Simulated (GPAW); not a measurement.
**zinc-blende (GaAs)₁₋ₓ(GaP)ₓ at x = 1: the Ga K absorption edge**

What does the Ga K edge look like in zinc-blende (GaAs)₁₋ₓ(GaP)ₓ at x = 1?

Calculated with GPAW 26.7.0; X-ray absorption from dipole matrix elements to empty bands, plane-wave PAW LDA.

Report form: the programs' logs are mostly left out.

### 1. Set-up

It takes space group F-43m (No. 216, cubic). Conventional cell: a = 5.451 Å, b = 5.451 Å, c = 5.451 Å, α = 90.00°, β = 90.00°, γ = 90.00°. Ga has 4 P at 2.36 Å nearest. Nearest to P lie 4 Ga at 2.36 Å. 16-atom zinc-blende cell, 8 of 8 As sites taken by P at random, lattice constants typed for the ends and interpolated (Vegard). Farther neighbours are not listed.

Coordinates:

```cif
data_structure
_symmetry_space_group_name_H-M 'P 1'
_symmetry_Int_Tables_number 1
_cell_length_a 7.7089
_cell_length_b 7.7089
_cell_length_c 7.7089
_cell_angle_alpha 60.000
_cell_angle_beta 60.000
_cell_angle_gamma 60.000
_cell_volume 323.94
loop_
_atom_site_label
_atom_site_type_symbol
_atom_site_fract_x
_atom_site_fract_y
_atom_site_fract_z
_atom_site_occupancy
Ga1 Ga 0.00000 0.00000 0.00000 1
P2 P 0.12500 0.12500 0.12500 1
Ga3 Ga 0.00000 0.00000 0.50000 1
P4 P 0.12500 0.12500 0.62500 1
Ga5 Ga 0.00000 0.50000 0.00000 1
P6 P 0.12500 0.62500 0.12500 1
Ga7 Ga 0.00000 0.50000 0.50000 1
P8 P 0.12500 0.62500 0.62500 1
Ga9 Ga 0.50000 0.00000 0.00000 1
P10 P 0.62500 0.12500 0.12500 1
Ga11 Ga 0.50000 0.00000 0.50000 1
P12 P 0.62500 0.12500 0.62500 1
Ga13 Ga 0.50000 0.50000 0.00000 1
P14 P 0.62500 0.62500 0.12500 1
Ga15 Ga 0.50000 0.50000 0.50000 1
P16 P 0.62500 0.62500 0.62500 1
```

### 2. The field without a hole

A plain self-consistent run shows whether there is a gap, which decides the set-up of the core-hole run.

Input file scf.py:

```python
import numpy as np
from ase import Atoms
from ase.parallel import parprint, paropen
from gpaw import GPAW, PW, FermiDirac, Mixer, MixerDif, setup_paths
from gpaw.test import gen
setup_paths.insert(0, '.')
gen('Ga', name='nch1s', xcname='LDA', corehole=(1, 0, 0), write_xml=True)
from gpaw.mpi import world
world.barrier()

atoms = Atoms('GaPGaPGaPGaPGaPGaPGaPGaP',
    cell=[[0, 5.451, 5.451],
     [5.451, 0, 5.451],
     [5.451, 5.451, 0]],
    scaled_positions=[[0, 0, 0],
     [0.125, 0.125, 0.125],
     [0, 0, 0.5],
     [0.125, 0.125, 0.625],
     [0, 0.5, 0],
     [0.125, 0.625, 0.125],
     [0, 0.5, 0.5],
     [0.125, 0.625, 0.625],
     [0.5, 0, 0],
     [0.625, 0.125, 0.125],
     [0.5, 0, 0.5],
     [0.625, 0.125, 0.625],
     [0.5, 0.5, 0],
     [0.625, 0.625, 0.125],
     [0.5, 0.5, 0.5],
     [0.625, 0.625, 0.625]],
    pbc=True)
atoms.calc = calc = GPAW(legacy_gpaw=True, mode=PW(400, force_complex_dtype=True), xc='LDA', setups={0: 'nch1s'},
    kpts={'size': (4, 4, 4), 'gamma': True}, occupations=FermiDirac(0.05),
    charge=0, mixer=Mixer(0.1, 5, 50), maxiter=150,
    convergence={'density': 0.0001, 'eigenstates': 1e-6}, txt='scf.txt')
energy = atoms.get_potential_energy() + calc.get_reference_energy()
ef = calc.get_fermi_level()
out = dict(energy=energy, fermi=ef, forces=atoms.get_forces().tolist())
parprint(f'all-electron energy {energy:.4f} eV, Fermi level {ef:.4f} eV')
ev = np.array([[calc.get_eigenvalues(k, s) for k in range(len(calc.get_ibz_k_points()))] for s in range(calc.get_number_of_spins())])
out['homo'], out['lumo'], out['counts'] = ev[ev < ef].max(), ev[ev > ef].min(), sorted(set((ev < ef).sum((0, 2)).tolist()))
out['filled'] = (ev[:, 0] < ef).sum(1).tolist()
import json
with paropen('out.json', 'w') as f:
    json.dump(out, f)
```

Launch:

```bash
$ OMP_NUM_THREADS=1 mpirun -n 4 gpaw python scf.py
```

Run time: 18 s. Hardware: 4 MPI ranks of Intel Xeon at 2.60GHz (Ice Lake), shared host; peak memory 0.29 GiB.

The mesh shows a gap of 1.51 eV. The excited electron is kept all the same, so that all members of the series, with or without a gap, are treated alike.

### 3. Cell without a hole, the energy reference

The photon energy needs a difference of total energies, so the cell and mesh of the coming hole run are first run without a hole.

scf.py, as its differences from that of step 2:

```diff
@@ -32,3 +32,3 @@
 atoms.calc = calc = GPAW(legacy_gpaw=True, mode=PW(400, force_complex_dtype=True), xc='LDA', setups={0: 'nch1s'},
-    kpts={'size': (4, 4, 4), 'gamma': True}, occupations=FermiDirac(0.05),
+    kpts={'size': (3, 3, 3), 'gamma': True}, occupations=FermiDirac(0.02),
     charge=0, mixer=Mixer(0.1, 5, 50), maxiter=150,
```

The job ended after 13 s (4 MPI ranks; peak memory 0.28 GiB; 49 s of CPU time).

Reference energy: -496728.056 eV with the cores included.

### 4. Spectrum with XCH, Ga atom 1

The holes are 7.7 Å apart. In GPAW the data set carries the hole's charge, so charge=0 means a charged cell and charge=-1 a neutral one. The excited electron is kept in the cell, where it fills the lowest empty states and screens the hole. After the field has converged, empty bands are computed with the density fixed and the dipole matrix elements are summed.

The absorber has 4 P at 2.36 Å (tetrahedral).

Input file xas.py:

```python
import numpy as np
from ase import Atoms
from ase.parallel import parprint, paropen
from gpaw import GPAW, PW, FermiDirac, Mixer, MixerDif, setup_paths
from gpaw.test import gen
setup_paths.insert(0, '.')
gen('Ga', name='fch1s', xcname='LDA', corehole=(1, 0, 1), write_xml=True)
from gpaw.mpi import world
world.barrier()

atoms = Atoms('GaPGaPGaPGaPGaPGaPGaPGaP',
    cell=[[0, 5.451, 5.451],
     [5.451, 0, 5.451],
     [5.451, 5.451, 0]],
    scaled_positions=[[0, 0, 0],
     [0.125, 0.125, 0.125],
     [0, 0, 0.5],
     [0.125, 0.125, 0.625],
     [0, 0.5, 0],
     [0.125, 0.625, 0.125],
     [0, 0.5, 0.5],
     [0.125, 0.625, 0.625],
     [0.5, 0, 0],
     [0.625, 0.125, 0.125],
     [0.5, 0, 0.5],
     [0.625, 0.125, 0.625],
     [0.5, 0.5, 0],
     [0.625, 0.625, 0.125],
     [0.5, 0.5, 0.5],
     [0.625, 0.625, 0.625]],
    pbc=True)
atoms.calc = calc = GPAW(legacy_gpaw=True, mode=PW(400, force_complex_dtype=True), xc='LDA', setups={0: 'fch1s'},
    kpts={'size': (3, 3, 3), 'gamma': True}, occupations=FermiDirac(0.04),
    charge=-1, mixer=Mixer(0.1, 5, 50), maxiter=150,
    convergence={'density': 0.0001, 'eigenstates': 1e-6}, txt='scf.txt')
energy = atoms.get_potential_energy() + calc.get_reference_energy()
ef = calc.get_fermi_level()
out = dict(energy=energy, fermi=ef, forces=atoms.get_forces().tolist())
parprint(f'all-electron energy {energy:.4f} eV, Fermi level {ef:.4f} eV')
ev = np.array([[calc.get_eigenvalues(k, s) for k in range(len(calc.get_ibz_k_points()))] for s in range(calc.get_number_of_spins())])
out['homo'], out['lumo'], out['counts'] = ev[ev < ef].max(), ev[ev > ef].min(), sorted(set((ev < ef).sum((0, 2)).tolist()))
out['filled'] = (ev[:, 0] < ef).sum(1).tolist()

from ase.units import Ha
from gpaw.xas import dipole_matrix_elements
nb = int(calc.get_number_of_electrons() / 2) + 166
top, nb = nb, nb + 8 + nb // 12
nscf = calc.fixed_density(kpts={'size': (4, 4, 4), 'gamma': True}, nbands=nb,
    convergence={'bands': top, 'eigenstates': 5e-3}, maxiter=60, txt='nscf.txt')
cell = atoms.cell.array
ops = [cell.T @ U.T @ np.linalg.inv(cell.T) for U in nscf.wfs.kd.symmetry.op_scc]
filled = [32]  # bands filled in the ground state, by spin
E = np.arange(-6, 30, 0.1)
fwhm = np.interp(E, [4, 25], [1.82, 3.5])
Y, X, zero, highest = 0, 0, 1e9, 1e9
for spin in range(nscf.get_number_of_spins()):
    wfs = nscf.wfs
    mine = wfs.bd.get_slice()  # this rank's bands
    A = dipole_matrix_elements(wfs.setups[0])
    eps = np.zeros((wfs.kd.nibzkpts, nb))
    d = np.zeros((3, A.shape[1], wfs.kd.nibzkpts, nb), complex)
    for kpt in wfs.kpt_u:
        if kpt.s == spin and 0 in kpt.P_ani:
            eps[kpt.k, mine] = kpt.eps_n * Ha
            d[:, :, kpt.k, mine] = (kpt.weight * wfs.nspins / 2) ** 0.5 * np.inner(A, kpt.P_ani[0])
    world.sum(eps)
    world.sum(d)
    T = np.einsum('amkn,bmkn->abkn', d, d.conj()).real
    T = sum(np.einsum('ai,ijkn,bj->abkn', R, T, R) for R in ops) / len(ops)
    empty = np.ones_like(eps, bool) & (np.arange(nb) >= filled[spin])
    zero, highest = min(zero, eps[empty].min()), min(highest, eps[:, top - 1].min())
    lines = [(eps, T, empty)] if spin == 0 else lines + [(eps, T, empty)]
for eps, T, empty in lines:
    f = np.einsum('aakn->akn', T).reshape(3, -1)
    x = eps.ravel() - zero
    w = np.interp(x, E, fwhm) / 2.35482
    g = np.exp(-0.5 * ((E[:, None] - x) / w) ** 2) / (w * (2 * np.pi) ** 0.5)
    Y = Y + (f * empty.ravel()) @ g.T
    X = X + (f * ~empty.ravel()) @ g.T
out.update(E=E.round(2).tolist(), xas=Y.tolist(), xes=X.tolist(), zero=zero, valid=highest - zero, nk=len(eps), nb=nb)
for i in range(0, len(E), 10):
    parprint(f'{E[i]:7.2f}', *(f'{v:10.3e}' for v in Y[:, i]))
import json
with paropen('out.json', 'w') as f:
    json.dump(out, f)
```

Launch:

```bash
$ OMP_NUM_THREADS=1 mpirun -n 4 gpaw python xas.py
```

Elapsed: 44 s, on 4 MPI ranks; peak memory 0.42 GiB; 2.9 min of CPU time.

The Ga K spectrum, Ga atom 1, excited-electron core hole (neutral cell) (energy from the bottom of the conduction band, which holds the excited electron; intensity scaled to a mean of 1 over the first 20 eV):

```tsv
E (eV)	intensity
-2.0	0.00
-1.5	0.00
-1.0	0.01
-0.5	0.05
0.0	0.15
0.5	0.32
1.0	0.55
1.5	0.79
2.0	1.02
2.5	1.24
3.0	1.47
3.5	1.66
4.0	1.71
4.5	1.56
5.0	1.32
5.5	1.09
6.0	0.94
6.5	0.90
7.0	0.93
7.5	0.97
8.0	0.95
8.5	0.91
9.0	0.88
9.5	0.92
10.0	1.00
10.5	1.08
11.0	1.13
11.5	1.13
12.0	1.09
12.5	1.05
13.0	1.01
13.5	1.00
14.0	0.99
14.5	0.97
15.0	0.93
15.5	0.90
16.0	0.88
16.5	0.88
17.0	0.90
17.5	0.91
18.0	0.89
18.5	0.86
19.0	0.81
19.5	0.79
20.0	0.78
20.5	0.79
21.0	0.81
21.5	0.81
22.0	0.80
22.5	0.78
23.0	0.74
23.5	0.71
24.0	0.69
24.5	0.68
25.0	0.69
25.5	0.72
```

Main maxima below 25 eV (height): 3.8 eV (1.72), 7.6 eV (0.97) and 11.2 eV (1.13). A K edge sees empty p states on the absorber.

The energy difference (zero at 10381 eV) isn't read as a photon energy: for so heavy an absorber the terms left out (the hole's spin, the functional's error) amount to tens of eV or more.

### 5. Results

* absorber and edge: Ga K, atom 1 of the ground-state input (counted from 1)
* surroundings: 4 P at 2.36 Å (tetrahedral)
* highest intensity below 24 eV: 3.8 eV above the zero, height 1.72

**Reading.** The Ga K edge of atom 1, with 4 P at 2.36 Å (tetrahedral), has its highest intensity of the first 24 eV at 3.8 eV above the zero, 1.7 times the mean level of the first 20 eV (Gaussian full width 1.82 eV up to 4 eV, rising linearly to 3.5 eV at 25 eV). The script folds with a Gaussian, whereas the core hole's own line is a Lorentzian, so the onset is too steep and the first peak too high. Lifetime broadening is put in by hand, and intensities beyond about 20 eV depend on it and on the partial waves; weight that the partial waves miss at high energy is lost.

[Logs are printed without paths, hosts, clocks, repeated set-up lines and the standing remarks that a program may print on its own settings, such as how far it seeks lower states.]

[Hosts, paths, dates, database ids (printed as entryN), source tags and the programs' standing remarks are cut or masked in the printed files.]

[Lists of maxima count a maximum above −3 eV only where it reaches 4 % of the highest in the window and stands out from its surroundings by 2 % of it (1.5 % where it reaches 55 %); shoulders and weaker maxima are passed over, and of the rest the first, up to two pre-edge ones and the few strongest are named.]
